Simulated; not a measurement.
# Levels of theory for the phonons of RbLiPdC2 (built on the sites of a database entry of Rb2PdC2)

Wanted: the same phonon run on RbLiPdC2 (built on the sites of a database entry of Rb2PdC2) at several levels of theory.

Calculated with an electronic-structure code; DFT PBEsol, scalar-relativistic, plane waves, PAW, in the first sound run; inputs show where later runs differ.

The structure was built from a prototype and need not be the compound's stable phase.

**1. The starting structure**

The structure is trigonal, space group P3m1 (No. 156). The conventional cell has a = 4.788 Å, b = 4.788 Å, c = 4.726 Å, α = 90.00°, β = 90.00°, γ = 120.00°. Nearest to Rb lie 6 C at 2.81 to 3.20 Å and 3 Pd at 3.06 Å. Nearest to Li lie 3 C at 2.81 Å and 3 Pd at 3.06 Å. Pd has 4 C at 1.80 to 2.93 Å and 3 Rb at 3.06 Å and 3 Li at 3.06 Å nearest. Nearest to C lie 1 C at 1.13 Å and 1 Pd at 1.80 Å and 3 Rb at 2.81 Å. Nearest to C lie 1 C at 1.13 Å and 2 Pd at 1.80 to 2.93 Å and 3 Li at 2.81 Å and 3 Rb at 3.20 Å. Farther neighbours are not listed.

**2. Coarse relaxation**

A rough relaxation comes first, because large forces or stress need no tight tolerances yet.

input.yaml

```yaml
crystal:
  lattice:
    - [4.78841, 0.0, 0.0]
    - [-2.3942, 4.14688, 0.0]
    - [0.0, 0.0, 4.72648]
  atoms:
    - { symbol: Rb, position: [0.3333333333, 0.6666666667, 0.2775] }
    - { symbol: Li, position: [0.6666666667, 0.3333333333, 0.7225] }
    - { symbol: Pd, position: [0.0, 0.0, 0.0] }
    - { symbol: C, position: [0.0, 0.0, 0.3809] }
    - { symbol: C, position: [0.0, 0.0, 0.6191] }
kpoints:
  mp_grid: { grid: [6, 6, 4] }
hamiltonian:
  xc: pbesol
scf:
  occupations: { method: gaussian, width: 0.1 }
output:
  forces: true
  stress: true
  eigenvalues: true
relax:
  adjacent_minimum: "off"
  f_tol: 0.05
  max_steps: 80
  cell: { stress_tol: 0.5 }
```

Command:

```sh
$ dft run input.yaml --threads 8 --pin off --max-ram 14336MiB --backend cpu --events-out ev --progress --plain --runs-dir out
```

Numbers of over 12 decimals in the logs are rounded to 6 here.

The program printed:

```text
The last accepted step is kept in <dir> (removed where the run ends without a failure and the disk answers)
Engine: dft, aarch64-unknown-linux-gnu
Pseudopotentials: kind: paw
Pseudopotential: Rb, paw, valence charge 9, recommended cutoff 420 eV (normal), Rb.paw
Pseudopotential: Li, paw, valence charge 3, recommended cutoff 420 eV (normal), Li.paw
[...]
- [6.712693008024279e-17, -1.7986650878118726e-17, 5.202045]
  atoms:
    - { symbol: Rb, position: [0.333333, 0.666667, 0.316359] }
    - { symbol: Li, position: [0.666667, 0.333333, 0.792962] }
    - { symbol: Pd, position: [-3.890403140751892e-18, 1.423986380477958e-18, -0.038983] }
    - { symbol: C, position: [-3.763994623469036e-18, 1.3777176518977093e-18, 0.343184] }
    - { symbol: C, position: [-3.255614602826306e-18, 1.1916376495660128e-18, 0.586478] }
[key lines of the parts left out:]
SCF converged after 5 iterations
Free energy (F): -10819.037812 eV
Fermi energy:    5.152616 eV
P = ⅓ Tr σ = 0.3023 GPa (3.023 kbar)
```

Elapsed: 7.9 s, on 8 threads of Arm Neoverse V2, shared host; peak memory 0.5 GiB.

The steps of the relaxation:

```tsv
step	energy less that of the first step (eV)	largest force component (eV/Å)	pressure (GPa)	volume (Å³)
1	0.0000	11.9779	23.25	93.85
2	-1.5368	0.4793	8.49	99.19
3	-1.8738	0.3248	2.09	105.64
4	-1.9249	0.2410	0.37	106.24
5	-1.9270	0.1002	-0.03	107.11
6	-1.9274	0.0366	0.00	107.07
7*	-1.9521	0.0872	0.27	107.07
8	-1.9525	0.0346	0.30	107.07
9*	-1.9525	0.0344	0.30	107.07
```

Relaxation steps marked * repeat the geometry before them on a plane-wave basis chosen anew for their cell, so energy and pressure can jump there.

Forces are held to the 6 operations that the run works with; a distortion that breaks them can't arise in this run.

```tsv
conventional cell, symmetrised	before	after	change
a (Å)	4.788	4.875	+1.8 %
b (Å)	4.788	4.875	+1.8 %
c (Å)	4.726	5.202	+10.1 %
volume (Å³/atom)	18.77	21.41	+14.1 %
```

The atoms that moved most (Å, as changes of fractional coordinates times the final cell):

```tsv
atom	dx	dy	dz	length
Li2	0.000	0.000	0.367	0.367
Pd3	0.000	0.000	-0.203	0.203
Rb1	0.000	0.000	0.202	0.202
C4	0.000	0.000	-0.196	0.196
C5	0.000	0.000	-0.170	0.170
```

Final coordinates:

```cif
data_structure
_symmetry_space_group_name_H-M 'P 1'
_symmetry_Int_Tables_number 1
_cell_length_a 4.8752
_cell_length_b 4.8752
_cell_length_c 5.2020
_cell_angle_alpha 90.000
_cell_angle_beta 90.000
_cell_angle_gamma 120.000
_cell_volume 107.07
loop_
_atom_site_label
_atom_site_type_symbol
_atom_site_fract_x
_atom_site_fract_y
_atom_site_fract_z
_atom_site_occupancy
Rb1 Rb 0.33333 0.66667 0.31636 1
Li2 Li 0.66667 0.33333 0.79296 1
Pd3 Pd 0.00000 0.00000 0.96102 1
C4 C 0.00000 0.00000 0.34318 1
C5 C 0.00000 0.00000 0.58648 1
```

A gap read on the k-mesh alone can miss the band edges.

Numbers from this step:

| Item | Value |
| --- | --- |
| pressure | 0.3023 GPa |
| gap on the k-mesh | 1.011 eV |
| volume per atom | 21.41 Å³ |
| direct gap on mesh | 1.011 eV |

In this step the volume went from 18.77 to 21.41 Å³/atom.

**3. Relaxation**

Harmonic phonons are second derivatives at a point where the forces vanish, and they are wanted at zero stress, so atoms and cell are relaxed first.

input.yaml

```yaml
crystal:
  lattice:
    - [4.8751798716, -2.9391e-06, 0.0]
    - [-2.4375873905, 4.2220310863, 0.0]
    - [0.0, 0.0, 5.2020453742]
  atoms:
    - { symbol: Rb, position: [0.3333333333, 0.6666666667, 0.3163587485] }
    - { symbol: Li, position: [0.6666666667, 0.3333333333, 0.7929615744] }
    - { symbol: Pd, position: [0.0, 0.0, -0.0389825523] }
    - { symbol: C, position: [0.0, 0.0, 0.3431840842] }
    - { symbol: C, position: [0.0, 0.0, 0.5864781452] }
kpoints:
  mp_grid: { grid: [6, 6, 6] }
hamiltonian:
  xc: pbesol
scf:
  occupations: { method: gaussian, width: 0.02 }
output:
  forces: true
  stress: true
  eigenvalues: true
relax:
  adjacent_minimum: "off"
  f_tol: 0.005
  max_steps: 80
  cell: { stress_tol: 0.05 }
```

The program printed:

```text
[...]
Crystal: 5 atoms, lattice volume = 107.075 Å³
Basis set: ecut = 420 eV, 2123 PW (Γ), exchange–correlation on 72×72×72 points (8 copies of the dense FFT grid, shifted against one another)
Bands: 24, of which v1, the nominal top of the filled ones, is band 19 counted from 1 (18 counted from 0)
Symmetry: 6 space group operations
[...]
k-points: 34 of 216 (time reversal used)
[...]
- [-2.450588, 4.244548, -2.9637476329165136e-19]
    - [1.2468448796548822e-18, 3.5469620177511265e-19, 5.199046]
  atoms:
    - { symbol: Rb, position: [0.333333, 0.666667, 0.322207] }
    - { symbol: Li, position: [0.666667, 0.333333, 0.799924] }
    - { symbol: Pd, position: [-1.799207135698525e-19, 0, -0.042928] }
    - { symbol: C, position: [-2.1394464737977656e-19, -1.0697243538978402e-19, 0.338492] }
    - { symbol: C, position: [-1.9024277046371602e-19, 0, 0.582306] }
[key lines of the parts left out:]
SCF converged after 6 iterations
Free energy (F): -10819.052233 eV
Fermi energy:    5.063702 eV
P = ⅓ Tr σ = 0.0092 GPa (0.092 kbar)
```

It took 8.2 s on 8 threads; peak memory 0.52 GiB; 58 s of CPU time.

The steps of the relaxation:

```tsv
step	energy less that of the first step (eV)	largest force component (eV/Å)	pressure (GPa)	volume (Å³)
1	0.0000	0.1386	0.25	107.07
2	-0.0003	0.0637	-0.01	107.99
3	-0.0004	0.0110	-0.02	108.05
4	-0.0004	0.0454	-0.03	108.19
5	-0.0005	0.0103	0.00	108.18
6	-0.0006	0.0019	0.00	108.16
7*	-0.0013	0.0023	0.01	108.16
```

Relaxation steps marked * repeat the geometry before them on a plane-wave basis chosen anew for their cell, so energy and pressure can jump there.

Forces are held to the 6 operations that the run works with; a distortion that breaks them can't arise in this run.

```tsv
conventional cell, symmetrised	before	after	change
a (Å)	4.875	4.901	+0.5 %
b (Å)	4.875	4.901	+0.5 %
c (Å)	5.202	5.199	-0.1 %
volume (Å³/atom)	21.41	21.63	+1.0 %
```

The atoms that moved most (Å, as changes of fractional coordinates times the final cell):

```tsv
atom	dx	dy	dz	length
Li2	0.000	0.000	0.036	0.036
Rb1	0.000	0.000	0.030	0.030
C4	0.000	0.000	-0.024	0.024
C5	0.000	0.000	-0.022	0.022
Pd3	0.000	0.000	-0.021	0.021
```

This step gave:

```
pressure           : 0.009176 GPa
gap on the k-mesh  : 0.9762 eV
volume per atom    : 21.63 Å³
direct gap on mesh : 0.9762 eV
```

In this step the volume went from 21.41 to 21.63 Å³/atom.

**4. Tight relaxation**

Phonons need a cell at rest on their own settings, so the relaxation is repeated with tight tolerances on forces and stress on the k mesh and occupations of the first response run.

input.yaml

```yaml
crystal:
  lattice:
    - [4.9011805371, -2.9548e-06, 0.0]
    - [-2.4505877097, 4.2445483311, 0.0]
    - [0.0, 0.0, 5.1990458482]
  atoms:
    - { symbol: Rb, position: [0.3333333333, 0.6666666667, 0.3222066271] }
    - { symbol: Li, position: [0.6666666667, 0.3333333333, 0.7999237633] }
    - { symbol: Pd, position: [0.0, 0.0, -0.042928391] }
    - { symbol: C, position: [0.0, 0.0, 0.3384920671] }
    - { symbol: C, position: [0.0, 0.0, 0.5823059336] }
kpoints:
  mp_grid: { grid: [6, 6, 6] }
hamiltonian:
  xc: pbesol
scf:
  occupations: { method: fixed }
output:
  forces: true
  stress: true
  eigenvalues: true
  write_density: true
  write_potential: true
  elf: true
  volumetric_format: npy
relax:
  adjacent_minimum: "off"
  f_tol: 0.001
  max_steps: 60
  cell: { stress_tol: 0.01 }
```

The program printed:

```text
[...]
Crystal: 5 atoms, lattice volume = 108.157 Å³
Basis set: ecut = 420 eV, 2123 PW (Γ), exchange–correlation on 72×72×72 points (8 copies of the dense FFT grid, shifted against one another)
Bands: 24, of which v1, the nominal top of the filled ones, is band 19 counted from 1 (18 counted from 0)
Symmetry: 6 space group operations
[...]
k-points: 34 of 216 (time reversal used)
[...]
cell:  # Å, volume = 108.1978 Å³
    - [4.902072, -2.955290072168615e-6, 0]
    - [-2.451033, 4.245320, 0]
    - [0, 0, 5.199104]
  atoms:
    - { symbol: Rb, position: [0.333333, 0.666667, 0.322251] }
    - { symbol: Li, position: [0.666667, 0.333333, 0.799886] }
    - { symbol: Pd, position: [0, 0, -0.042929] }
    - { symbol: C, position: [0, 0, 0.338492] }
    - { symbol: C, position: [0, 0, 0.582301] }
[key lines of the parts left out:]
SCF converged after 7 iterations
Free energy (F): -10819.052235 eV
Fermi energy:    4.572972 eV
P = ⅓ Tr σ = -0.0002 GPa (-0.002 kbar)
```

It took 4 s on 8 threads; peak memory 0.51 GiB; 28 s of CPU time.

Little changed from the start: no atom moved by 0.005 Å and no cell edge by 0.1 %.

Numbers from this step:

```
pressure           : -1.58e-4 GPa
gap on the k-mesh  : 0.9760 eV
volume per atom    : 21.64 Å³
direct gap on mesh : 0.9760 eV
```

Electrostatic potential energy in the ac plane at fractional y = 1.000, with atoms of Pd and C within 0.2 Å of it. With pseudopotentials it is smooth inside the atoms' cores, unlike the true potential.

Ten even steps from '_' (-67 eV) to '@' (9 eV), each cell a mean:
```
__::**@@@@@@@@@@@@@@@@%%==__
::==##@@@@@@@@@@@@@@@@%%++::
**##@@@@@@@@@@@@@@@@@@@@%%**
##%%@@@@@@@@@@@@@@@@@@@@@@%%
--**@@@@@@@@@@@@@@@@@@@@%%==
__--%%@@@@@@@@@@@@@@@@@@**..
..++@@@@@@@@@@@@@@@@@@@@##--
==##@@@@@@@@@@@@@@@@@@@@%%++
__==%%@@@@@@@@@@@@@@@@@@##..
__==%%@@@@@@@@@@@@@@@@@@##::
++##@@@@@@@@@@@@@@@@@@@@%%**
%%%%@@@@@@@@@@@@@@@@@@@@@@%%
==**%%@@@@@@@@@@@@@@@@@@##++
__--**@@@@@@@@@@@@@@@@%%++..
```
Columns run along a (4.9 Å; values clipped at the 3rd and 97th percentile), rows up along c (5.2 Å). Atoms in or near the plane, at fractional coordinates: Pd at (0.00, 0.96), C at (0.00, 0.34), C at (0.00, 0.58).

ELF in the ac plane at fractional y = 1.000, with atoms of Pd and C within 0.2 Å of it. It is the smooth field of the valence electrons, not physical close to the nuclei.

Ten even steps from '_' (0.02) to '@' (0.85), each cell a mean:
```
--++++----::..__..----==++==
++++==----::..__..------++++
----::::--::..__..::--::----
##**++==--..____..::--==**##
%%@@%%**--..______::==##@@%%
..++%%**--________..==####--
**%%%%**::__________==##%%##
@@@@%%++..____..____--##@@@@
::**##++..__::::..__::**##==
--##%%++____::--..__::##%%++
@@@@%%==____....____::**%%@@
======--..__________::--====
====--::::________..::::--==
++**++----..____..::----++++
```
Columns run along a (4.9 Å), rows up along c (5.2 Å). Atoms in or near the plane, at fractional coordinates: Pd at (0.00, 0.96), C at (0.00, 0.34), C at (0.00, 0.58).

Valence density in the ac plane at fractional y = 1.000, with atoms of Pd and C within 0.2 Å of it. It is the smooth field of the valence electrons, not physical close to the nuclei.

Ten steps, logarithmic in the rise over the least value, from '_' (0 e/Å³) to '@' (13 e/Å³), each cell a mean:
```
@@@@**--..__________..==##@@
@@%%++::..__________..--**%%
**++--..____________..::==++
====::..____________..::--==
++==--..____________..::--++
++++--..____________..::==++
**++--..____________..::==++
**++--..____________..::==++
**++--..____________..::==++
++++--..____________..::==++
++==--..____________..::--==
==--::..____________..::--==
##**--..____________..::==**
@@%%++::..__________..==##@@
```
Columns run along a (4.9 Å), rows up along c (5.2 Å). Atoms in or near the plane, at fractional coordinates: Pd at (0.00, 0.96), C at (0.00, 0.34), C at (0.00, 0.58).

The largest force component left is 0.95 meV/Å and the pressure is 0.000 GPa, within the tolerances set. The cell now holds 21.64 Å³/atom.

[end of part 1 of 4]

[Logs are printed without paths, hosts, clocks, repeated set-up lines and the standing remarks that a program may print on its own settings, such as how far it seeks lower states.]

[Hosts, paths, dates, database ids (printed as entryN), source tags and the programs' standing remarks are cut or masked in the printed files.]
